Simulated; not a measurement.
Records of electronic-structure calculations.

### A hypothetical structure for NaLi2Ta

The structure is hexagonal, space group P6_3/mmc (No. 194). The conventional cell has a = 5.096 Å, b = 5.096 Å, c = 7.867 Å, α = 90.00°, β = 90.00°, γ = 120.00°. Nearest to Ta lie 2 Li at 2.70 Å and 3 Na at 2.94 Å. Nearest to Na lie 3 Ta at 2.94 Å and 6 Li at 3.19 Å. Li has 1 Li at 2.46 Å and 4 Ta at 2.70 to 3.19 Å and 3 Na at 3.19 Å nearest. Farther neighbours are not listed.

```
method               : DFT, PBE, plane-wave PAW, files of the set soft_1, scalar-relativistic, no spin, cell and ions relaxed at zero pressure; PAW set soft_1 (and 1 further level or step)
program              : unnamed code
settings of one run  : cutoff 420 eV, 7×7×3 k-mesh, Fermi-Dirac occupations, smearing width 0.05 eV, PAW set soft 1
cost                 : 2 runs, 20 s in all on 4 threads of Arm Neoverse V1, shared host (the runs of this entry)
notes                : Bands cross the Fermi level, so it is a metal or semimetal at this level. Spin-orbit coupling is left out, which can matter for elements this heavy. The runs have no spin, and magnetism wasn’t tested.
space group, relaxed : P6_3/mmc
conventional cell    : a = 5.096, b = 5.096, c = 7.867 Å; α = 90.0°, β = 90.0°, γ = 120.0°
volume per atom      : 22.12 Å³ (guess 20.66)
```

NaLi2Ta relaxes to P6_3/mmc with a = 5.096, b = 5.096 and c = 7.867 Å. The guessed volume was 7 % too small.

[Logs are printed without paths, hosts, clocks, repeated set-up lines and the standing remarks that a program may print on its own settings, such as how far it seeks lower states.]

[Hosts, paths, dates, database ids (printed as entryN), source tags and the programs' standing remarks are cut or masked in the printed files.]
